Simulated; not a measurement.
# S on Mo(100): change of the work function, part 2 of 4

Wanted: Δφ(θ) for S/Mo(100), starting from the hollow site.

Plane-wave DFT, PBE, built-in PAW.

So far, work function, upper face (eV): step 2 (the clean slab) 3.83.

## (3) Adsorbate added, k-mesh 4×4×1, coverage 0.111 ML

System of this step: Mo36S (S/Mo(100)). The cell holds 37 atoms: 36 Mo and 1 S. Cell: a = 9.450 Å, b = 9.450 Å, c = 24.067 Å, α = 90.0°, β = 90.0°, γ = 90.0°. Vacuum lies along c.

The clean slab as it ended is repeated in the plane and the adsorbate is set on one face; the cell's size fixes the coverage, and the k-mesh shrinks with it to keep the sampling density about even. Adsorbate and upper layers relax, since the dipole depends on the height.

input.yaml reads:

```yaml
crystal:
  lattice:
    - [9.45, 0.0, 0.0]
    - [0.0, 9.45, 0.0]
    - [0.0, 0.0, 24.0669552392]
  atoms:
    - { symbol: Mo, position: [0.1666666667, 0.1666666667, 0.3739567349] }
    - { symbol: Mo, position: [0.0, 0.0, 0.4393991635] }
    - { symbol: Mo, position: [0.1666666667, 0.1666666667, 0.507624322] }
    - { symbol: Mo, position: [0.0, 0.0, 0.5650418236] }
    - { symbol: Mo, position: [0.1666666667, 0.5, 0.3739567349] }
    - { symbol: Mo, position: [0.0, 0.3333333333, 0.4393991635] }
    - { symbol: Mo, position: [0.1666666667, 0.5, 0.507624322] }
    - { symbol: Mo, position: [0.0, 0.3333333333, 0.5650418236] }
    - { symbol: Mo, position: [0.1666666667, 0.8333333333, 0.3739567349] }
    - { symbol: Mo, position: [0.0, 0.6666666667, 0.4393991635] }
    - { symbol: Mo, position: [0.1666666667, 0.8333333333, 0.507624322] }
    - { symbol: Mo, position: [0.0, 0.6666666667, 0.5650418236] }
    - { symbol: Mo, position: [0.5, 0.1666666667, 0.3739567349] }
    - { symbol: Mo, position: [0.3333333333, 0.0, 0.4393991635] }
    - { symbol: Mo, position: [0.5, 0.1666666667, 0.507624322] }
    - { symbol: Mo, position: [0.3333333333, 0.0, 0.5650418236] }
    - { symbol: Mo, position: [0.5, 0.5, 0.3739567349] }
    - { symbol: Mo, position: [0.3333333333, 0.3333333333, 0.4393991635] }
    - { symbol: Mo, position: [0.5, 0.5, 0.507624322] }
    - { symbol: Mo, position: [0.3333333333, 0.3333333333, 0.5650418236] }
    - { symbol: Mo, position: [0.5, 0.8333333333, 0.3739567349] }
    - { symbol: Mo, position: [0.3333333333, 0.6666666667, 0.4393991635] }
    - { symbol: Mo, position: [0.5, 0.8333333333, 0.507624322] }
    - { symbol: Mo, position: [0.3333333333, 0.6666666667, 0.5650418236] }
    - { symbol: Mo, position: [0.8333333333, 0.1666666667, 0.3739567349] }
    - { symbol: Mo, position: [0.6666666667, 0.0, 0.4393991635] }
    - { symbol: Mo, position: [0.8333333333, 0.1666666667, 0.507624322] }
    - { symbol: Mo, position: [0.6666666667, 0.0, 0.5650418236] }
    - { symbol: Mo, position: [0.8333333333, 0.5, 0.3739567349] }
    - { symbol: Mo, position: [0.6666666667, 0.3333333333, 0.4393991635] }
    - { symbol: Mo, position: [0.8333333333, 0.5, 0.507624322] }
    - { symbol: Mo, position: [0.6666666667, 0.3333333333, 0.5650418236] }
    - { symbol: Mo, position: [0.8333333333, 0.8333333333, 0.3739567349] }
    - { symbol: Mo, position: [0.6666666667, 0.6666666667, 0.4393991635] }
    - { symbol: Mo, position: [0.8333333333, 0.8333333333, 0.507624322] }
    - { symbol: Mo, position: [0.6666666667, 0.6666666667, 0.5650418236] }
    - { symbol: S, position: [0.1666666667, 0.1666666667, 0.6260432651] }
kpoints:
  mp_grid: { grid: [4, 4, 1] }
hamiltonian:
  xc: pbe
scf:
  occupations: { method: fermi_dirac, width: 0.1 }
  convergence: { dr2_threshold: 1.0e-08 }
efield:
  axis: 3
  dipole_correction: true
  ramp_position: 0.97
  ramp_width: 0.06
relax:
  f_tol: 0.02
  max_steps: 60
  constraints:
    - { sites: [0, 1, 4, 5, 8, 9, 12, 13, 16, 17, 20, 21, 24, 25, 28, 29, 32, 33] }
output:
  write_potential: true
  write_density: true
  volumetric_format: npy
```

Started as:

```bash
> dft run input.yaml --threads 4 --pin off --max-ram 16384MiB --backend cpu --events-out ev --progress --plain --runs-dir out
```

Numbers of over 12 decimals in the logs are rounded to 6 here.

Output:

```text
[...]
Crystal: 37 atoms, lattice volume = 2149.239 Å³
Basis set: ecut = 420 eV, 41977 PW (Γ), exchange–correlation on 128×128×324 points (8 copies of the dense FFT grid, shifted against one another)
Bands: 306, of which v1, the nominal top of the filled ones, is band 255 counted from 1 (254 counted from 0)
Symmetry: 8 space group operations
[...]
k-points: 6 of 16
[...]
SCF iter   1: F=—  HF=-179285.725014 eV  |F-HF|=—  |Δ(HF+E_count)|=         —  Δρ=7.29e-3  dr2=2.57e0  ethr=1.77e-3  p=-0.033 e·Å  D=-2.81e-3 V/Å  ΔV_dip=0.07 eV  dr2_dipole=7.28e-2  V_vac-E_F(+/−)=4.22/4.15 eV  ⟨swp⟩=10.2  Hψ=9196  notcnv=0
[...]
SCF iter  11: F=-179285.467781 eV  HF=-179285.467781 eV  |F-HF|=7.51e-9  |Δ(HF+E_count)|=   3.89e-8  Δρ=3.35e-7  dr2=3.55e-9  ethr=1.96e-12  p=-0.082 e·Å  D=-6.93e-3 V/Å  ΔV_dip=0.17 eV  dr2_dipole=4.84e-12  V_vac-E_F(+/−)=4.02/3.86 eV  ⟨swp⟩=10.8  Hψ=12598  notcnv=0
SCF 1 converged in 11 iterations: F = -179285.467781 eV  dr2 = 3.55e-9
[...]
relax step   1: F+E_penalty+E_count = -179285.46778071 eV  Δ(F+E_penalty+E_count) = +0.000e0 eV  max|allowed force component| = 1.602e0 eV/Å  Δτ_max = 0.0000 Å  (11 SCF iters, accepted)
[...]
SCF iter  10: F=-179285.818344 eV  HF=-179285.818344 eV  |F-HF|=1.39e-8  |Δ(HF+E_count)|=   4.72e-8  Δρ=3.45e-7  dr2=4.96e-9  ethr=1.96e-12  p=-0.030 e·Å  D=-2.50e-3 V/Å  ΔV_dip=0.06 eV  dr2_dipole=9.32e-11  V_vac-E_F(+/−)=3.92/3.86 eV  ⟨swp⟩=11.0  Hψ=12743  notcnv=0
SCF 2 converged in 10 iterations: F = -179285.818344 eV  dr2 = 4.96e-9
relax step   2: F+E_penalty+E_count = -179285.81834378 eV  Δ(F+E_penalty+E_count) = -3.506e-1 eV  max|allowed force component| = 2.917e-1 eV/Å  Δτ_max = 0.1975 Å  (10 SCF iters, accepted)
SCF iter   1: F=—  HF=-179285.843413 eV  |F-HF|=—  |Δ(HF+E_count)|=         —  Δρ=2.23e-3  dr2=1.18e-1  ethr=2.53e-4  p=-0.030 e·Å  D=-2.50e-3 V/Å  ΔV_dip=0.06 eV  dr2_dipole=3.22e-4  V_vac-E_F(+/−)=3.92/3.86 eV  ⟨swp⟩=3.8  Hψ=3360  notcnv=0
[...]
SCF iter  10: F=-179285.832022 eV  HF=-179285.832022 eV  |F-HF|=3.20e-9  |Δ(HF+E_count)|=   2.31e-8  Δρ=1.60e-7  dr2=1.19e-9  ethr=1.96e-12  p=-0.026 e·Å  D=-2.15e-3 V/Å  ΔV_dip=0.05 eV  dr2_dipole=5.43e-11  V_vac-E_F(+/−)=3.91/3.86 eV  ⟨swp⟩=9.5  Hψ=11493  notcnv=0
SCF 3 converged in 10 iterations: F = -179285.832022 eV  dr2 = 1.19e-9
relax step   3: F+E_penalty+E_count = -179285.83202210 eV  Δ(F+E_penalty+E_count) = -1.368e-2 eV  max|allowed force component| = 1.738e-1 eV/Å  Δτ_max = 0.0481 Å  (10 SCF iters, accepted)
[...]
relax step   4: F+E_penalty+E_count = -179285.84381642 eV  Δ(F+E_penalty+E_count) = -1.179e-2 eV  max|allowed force component| = 4.718e-2 eV/Å  Δτ_max = 0.0330 Å  (9 SCF iters, accepted)
[...]
relax step   5: F+E_penalty+E_count = -179285.84470639 eV  Δ(F+E_penalty+E_count) = -8.900e-4 eV  max|allowed force component| = 4.688e-2 eV/Å  Δτ_max = 0.0090 Å  (7 SCF iters, accepted)
[...]
relax step   6: F+E_penalty+E_count = -179285.84586078 eV  Δ(F+E_penalty+E_count) = -1.154e-3 eV  max|allowed force component| = 4.930e-2 eV/Å  Δτ_max = 0.0144 Å  (8 SCF iters, accepted)
[...]
relax step   7: F+E_penalty+E_count = -179285.84655053 eV  Δ(F+E_penalty+E_count) = -6.898e-4 eV  max|allowed force component| = 2.513e-2 eV/Å  Δτ_max = 0.0145 Å  (8 SCF iters, accepted)
SCF iter   1: F=—  HF=-179285.843803 eV  |F-HF|=—  |Δ(HF+E_count)|=         —  Δρ=1.92e-4  dr2=1.69e-3  ethr=3.54e-6  p=-0.037 e·Å  D=-3.09e-3 V/Å  ΔV_dip=0.07 eV  dr2_dipole=3.73e-8  V_vac-E_F(+/−)=3.93/3.86 eV  ⟨swp⟩=2.2  Hψ=2897  notcnv=0
[...]
SCF iter   7: F=-179285.846649 eV  HF=-179285.846649 eV  |F-HF|=5.38e-9  |Δ(HF+E_count)|=   3.06e-8  Δρ=2.74e-7  dr2=3.07e-9  ethr=1.96e-12  p=-0.039 e·Å  D=-3.26e-3 V/Å  ΔV_dip=0.08 eV  dr2_dipole=8.63e-11  V_vac-E_F(+/−)=3.94/3.86 eV  ⟨swp⟩=10.8  Hψ=12600  notcnv=0
SCF 8 converged in 7 iterations: F = -179285.846649 eV  dr2 = 3.07e-9
relax step   8: F+E_penalty+E_count = -179285.84664868 eV  Δ(F+E_penalty+E_count) = -9.815e-5 eV  max|allowed force component| = 5.046e-3 eV/Å  Δτ_max = 0.0062 Å  (7 SCF iters, accepted)
NSCF: frozen V_eff on 6 k-points
[...]
SCF converged after 7 iterations
Free energy (F): -179285.846649 eV
[...]
Internal energy: -179284.478820 eV  (E = F + TS)
E sigma→0 (E₀):  -179285.162735 eV
Entropy (-TS):   -1.367828 eV (-36.968 meV/atom)
Fermi energy:    2.770945 eV
Dipole field:    D = -0.003260 V/Å  (p = -0.038726 e·Å, saw-weighted, corrected)
Work function:   Φ+ = 3.9369 eV   Φ− = 3.8584 eV
[...]
--- Forces (eV/Å), atoms counted from 1 ---
  atom   1  Mo    -0.00000000     0.00000000     1.78115336
  atom   2  Mo    -0.11795838    -0.11795838    -1.58269311
  atom   3  Mo    -0.00000000     0.00000000     0.00504635
  atom   4  Mo    -0.00072243    -0.00072243    -0.00067983
  atom   5  Mo     0.00000000     0.01835455     1.71134499
  atom   6  Mo    -0.11795838     0.11795838    -1.58269311
  atom   7  Mo     0.00000000     0.00100497    -0.00140142
  atom   8  Mo    -0.00072243     0.00072243    -0.00067983
  atom   9  Mo     0.00000000    -0.01835455     1.71134499
  atom  10  Mo     0.02119068     0.00000000    -1.77525278
  atom  11  Mo     0.00000000    -0.00100497    -0.00140142
  atom  12  Mo     0.00022926     0.00000000     0.00166131
  atom  13  Mo     0.01835455     0.00000000     1.71134499
  atom  14  Mo     0.11795838    -0.11795838    -1.58269311
  atom  15  Mo     0.00100497     0.00000000    -0.00140142
  atom  16  Mo     0.00072243    -0.00072243    -0.00067983
  atom  17  Mo     0.00069556     0.00069556     1.67985729
  atom  18  Mo     0.11795838     0.11795838    -1.58269311
  atom  19  Mo     0.00000262     0.00000262    -0.00093825
  atom  20  Mo     0.00072243     0.00072243    -0.00067983
  atom  21  Mo     0.00069556    -0.00069556     1.67985729
  atom  22  Mo    -0.02119068     0.00000000    -1.77525278
  atom  23  Mo     0.00000262    -0.00000262    -0.00093825
  atom  24  Mo    -0.00022926     0.00000000     0.00166131
  atom  25  Mo    -0.01835455     0.00000000     1.71134499
  atom  26  Mo     0.00000000     0.02119068    -1.77525278
  atom  27  Mo    -0.00100497     0.00000000    -0.00140142
  atom  28  Mo     0.00000000     0.00022926     0.00166131
  atom  29  Mo    -0.00069556     0.00069556     1.67985729
  atom  30  Mo     0.00000000    -0.02119068    -1.77525278
  atom  31  Mo    -0.00000262     0.00000262    -0.00093825
  atom  32  Mo     0.00000000    -0.00022926     0.00166131
  atom  33  Mo    -0.00069556    -0.00069556     1.67985729
  atom  34  Mo    -0.00000000     0.00000000    -1.91389796
  atom  35  Mo    -0.00000262    -0.00000262    -0.00093825
  atom  36  Mo    -0.00000000     0.00000000    -0.00011679
  atom  37  S      0.00000000     0.00000000     0.00016105
  max |Σ_I F_I| component: 6.12e-5 eV/Å
--- Band table (eV; the first three rows and the last of 6) ---
  k-point 0: bands = [... 251 lower, 2.5779, 2.6579, 2.6902, 2.7132, 2.7132, 2.8397, 3.0535, 3.0766, ... 47 higher]
  k-point 1: bands = [... 251 lower, 2.5612, 2.7122, 2.7687, 2.7771, 2.8117, 2.8333, 2.9212, 2.9794, ... 47 higher]
  k-point 2: bands = [... 251 lower, 2.5996, 2.6131, 2.6187, 2.6856, 2.7141, 2.7357, 2.9709, 3.0015, ... 47 higher]
  k-point 5: bands = [... 251 lower, 2.5712, 2.6521, 2.6521, 2.7450, 2.7450, 2.7571, 2.7649, 2.9204, ... 47 higher]
--- Relaxed structure (8 steps of the walk, 8 accepted, 0 SCFs on fresh bases) ---
  F+E_penalty+E_count = -179285.84664868 eV   max|allowed force component| = 5.046e-3 eV/Å
  atoms:
    - { symbol: Mo, position: [0.166667, 0.166667, 0.373957] }
    - { symbol: Mo, position: [1.6666659794015235e-11, 1.6666659794015235e-11, 0.439399] }
    - { symbol: Mo, position: [0.166667, 0.166667, 0.504679] }
    - { symbol: Mo, position: [0.00572607, 0.00572607, 0.566564] }
    - { symbol: Mo, position: [0.166667, 0.500000, 0.373957] }
    - { symbol: Mo, position: [1.6666659794015235e-11, 0.333333, 0.439399] }
    - { symbol: Mo, position: [0.166667, 0.501656, 0.507516] }
    - { symbol: Mo, position: [0.00572607, 0.327607, 0.566564] }
    - { symbol: Mo, position: [0.166667, 0.833333, 0.373957] }
    - { symbol: Mo, position: [1.6666659794015235e-11, 0.666667, 0.439399] }
    - { symbol: Mo, position: [0.166667, 0.831677, 0.507516] }
    - { symbol: Mo, position: [-0.00512057, 0.666667, 0.564659] }
    - { symbol: Mo, position: [0.500000, 0.166667, 0.373957] }
    - { symbol: Mo, position: [0.333333, 1.6666659794015235e-11, 0.439399] }
    - { symbol: Mo, position: [0.501656, 0.166667, 0.507516] }
    - { symbol: Mo, position: [0.327607, 0.00572607, 0.566564] }
    - { symbol: Mo, position: [0.500000, 0.500000, 0.373957] }
    - { symbol: Mo, position: [0.333333, 0.333333, 0.439399] }
    - { symbol: Mo, position: [0.500502, 0.500502, 0.507169] }
    - { symbol: Mo, position: [0.327607, 0.327607, 0.566564] }
    - { symbol: Mo, position: [0.500000, 0.833333, 0.373957] }
    - { symbol: Mo, position: [0.333333, 0.666667, 0.439399] }
    - { symbol: Mo, position: [0.500502, 0.832831, 0.507169] }
    - { symbol: Mo, position: [0.338454, 0.666667, 0.564659] }
    - { symbol: Mo, position: [0.833333, 0.166667, 0.373957] }
    - { symbol: Mo, position: [0.666667, 1.6666659794015235e-11, 0.439399] }
    - { symbol: Mo, position: [0.831677, 0.166667, 0.507516] }
    - { symbol: Mo, position: [0.666667, -0.00512057, 0.564659] }
    - { symbol: Mo, position: [0.833333, 0.500000, 0.373957] }
    - { symbol: Mo, position: [0.666667, 0.333333, 0.439399] }
    - { symbol: Mo, position: [0.832831, 0.500502, 0.507169] }
    - { symbol: Mo, position: [0.666667, 0.338454, 0.564659] }
    - { symbol: Mo, position: [0.833333, 0.833333, 0.373957] }
    - { symbol: Mo, position: [0.666667, 0.666667, 0.439399] }
    - { symbol: Mo, position: [0.832831, 0.832831, 0.507169] }
    - { symbol: Mo, position: [0.666667, 0.666667, 0.564366] }
    - { symbol: S, position: [0.166667, 0.166667, 0.618762] }
```

Run time: 19 min. Hardware: 4 threads of Arm Neoverse V1, shared host; peak memory 11 GiB; 76 min of CPU time.

Step by step:

| step | energy less that of the first step (eV) | largest force component (eV/Å) |
| --- | --- | --- |
| 1 | 0.0000 | 1.6021 |
| 2 | -0.3506 | 0.2917 |
| 3 | -0.3642 | 0.1738 |
| 4 | -0.3760 | 0.0472 |
| 5 | -0.3769 | 0.0469 |
| 6 | -0.3781 | 0.0493 |
| 7 | -0.3788 | 0.0251 |
| 8 | -0.3789 | 0.0050 |

Forces are held to the 8 operations that the run works with; a distortion that breaks them can't arise in this run.

The atoms that moved most (Å):

| atom | dx | dy | dz | length |
| --- | --- | --- | --- | --- |
| S37 | 0.000 | 0.000 | -0.175 | 0.175 |
| Mo20 | -0.054 | -0.054 | 0.037 | 0.085 |
| Mo8 | 0.054 | -0.054 | 0.037 | 0.085 |
| Mo16 | -0.054 | 0.054 | 0.037 | 0.085 |
| Mo4 | 0.054 | 0.054 | 0.037 | 0.085 |
| Mo3 | 0.000 | 0.000 | -0.071 | 0.071 |
| Mo28 | 0.000 | -0.048 | -0.009 | 0.049 |
| Mo12 | -0.048 | 0.000 | -0.009 | 0.049 |

The relaxed structure:

```cif
data_structure
_symmetry_space_group_name_H-M 'P 1'
_symmetry_Int_Tables_number 1
_cell_length_a 9.4500
_cell_length_b 9.4500
_cell_length_c 24.0670
_cell_angle_alpha 90.000
_cell_angle_beta 90.000
_cell_angle_gamma 90.000
_cell_volume 2149.24
loop_
_atom_site_label
_atom_site_type_symbol
_atom_site_fract_x
_atom_site_fract_y
_atom_site_fract_z
_atom_site_occupancy
Mo1 Mo 0.16667 0.16667 0.37396 1
Mo2 Mo 0.00000 0.00000 0.43940 1
Mo3 Mo 0.16667 0.16667 0.50468 1
Mo4 Mo 0.00573 0.00573 0.56656 1
Mo5 Mo 0.16667 0.50000 0.37396 1
Mo6 Mo 0.00000 0.33333 0.43940 1
Mo7 Mo 0.16667 0.50166 0.50752 1
Mo8 Mo 0.00573 0.32761 0.56656 1
Mo9 Mo 0.16667 0.83333 0.37396 1
Mo10 Mo 0.00000 0.66667 0.43940 1
Mo11 Mo 0.16667 0.83168 0.50752 1
Mo12 Mo 0.99488 0.66667 0.56466 1
Mo13 Mo 0.50000 0.16667 0.37396 1
Mo14 Mo 0.33333 0.00000 0.43940 1
Mo15 Mo 0.50166 0.16667 0.50752 1
Mo16 Mo 0.32761 0.00573 0.56656 1
Mo17 Mo 0.50000 0.50000 0.37396 1
Mo18 Mo 0.33333 0.33333 0.43940 1
Mo19 Mo 0.50050 0.50050 0.50717 1
Mo20 Mo 0.32761 0.32761 0.56656 1
Mo21 Mo 0.50000 0.83333 0.37396 1
Mo22 Mo 0.33333 0.66667 0.43940 1
Mo23 Mo 0.50050 0.83283 0.50717 1
Mo24 Mo 0.33845 0.66667 0.56466 1
Mo25 Mo 0.83333 0.16667 0.37396 1
Mo26 Mo 0.66667 0.00000 0.43940 1
Mo27 Mo 0.83168 0.16667 0.50752 1
Mo28 Mo 0.66667 0.99488 0.56466 1
Mo29 Mo 0.83333 0.50000 0.37396 1
Mo30 Mo 0.66667 0.33333 0.43940 1
Mo31 Mo 0.83283 0.50050 0.50717 1
Mo32 Mo 0.66667 0.33845 0.56466 1
Mo33 Mo 0.83333 0.83333 0.37396 1
Mo34 Mo 0.66667 0.66667 0.43940 1
Mo35 Mo 0.83283 0.83283 0.50717 1
Mo36 Mo 0.66667 0.66667 0.56437 1
S37 S 0.16667 0.16667 0.61876 1
```

This step gave:

```yaml
energy_at_zero_smearing: -179285.1627 eV
work_function_upper_face: 3.937 eV
work_function_lower_face: 3.858 eV
dipole_along_the_normal: -0.03873 e·Å
step_between_the_vacuum_levels: 0.07847 eV
```

Running mean over 1.575 Å of the planar mean; the ramp of the sawtooth is left out. Electron's electrostatic potential energy less the Fermi level against z:

| z (Å) | electron's electrostatic potential energy less the Fermi level (eV) |
| --- | --- |
| 3 | 3.86 |
| 4 | 3.86 |
| 5 | 3.85 |
| 6 | 3.77 |
| 7 | 3.14 |
| 8 | -2.54 |
| 9 | -11.4 |
| 10 | -12.3 |
| 11 | -12.2 |
| 12 | -12.7 |
| 13 | -14.2 |
| 14 | -9.75 |
| 15 | 0.206 |
| 16 | 3.34 |
| 17 | 3.89 |
| 18 | 3.93 |
| 19 | 3.94 |
| 20 | 3.94 |
| 21 | 3.94 |

The relaxation took 8 steps and lowered the energy by 0.38 eV; the largest force on the free atoms ends at 0.0050 eV/Å.

The covered face has 3.94 eV, +0.11 eV against the clean one; the bare back face has moved by -0.00 eV, a measure of how thin the slab is.

[end of part 2 of 4]

[Logs are printed without paths, hosts, clocks, repeated set-up lines and the standing remarks that a program may print on its own settings, such as how far it seeks lower states.]

[Hosts, paths, dates, database ids (printed as entryN), source tags and the programs' standing remarks are cut or masked in the printed files.]

[Maps of the electrostatic potential energy from the program leave out the sawtooth potential of an applied field or a dipole correction, so their vacuum need not be flat; planar profiles and work functions include it.]
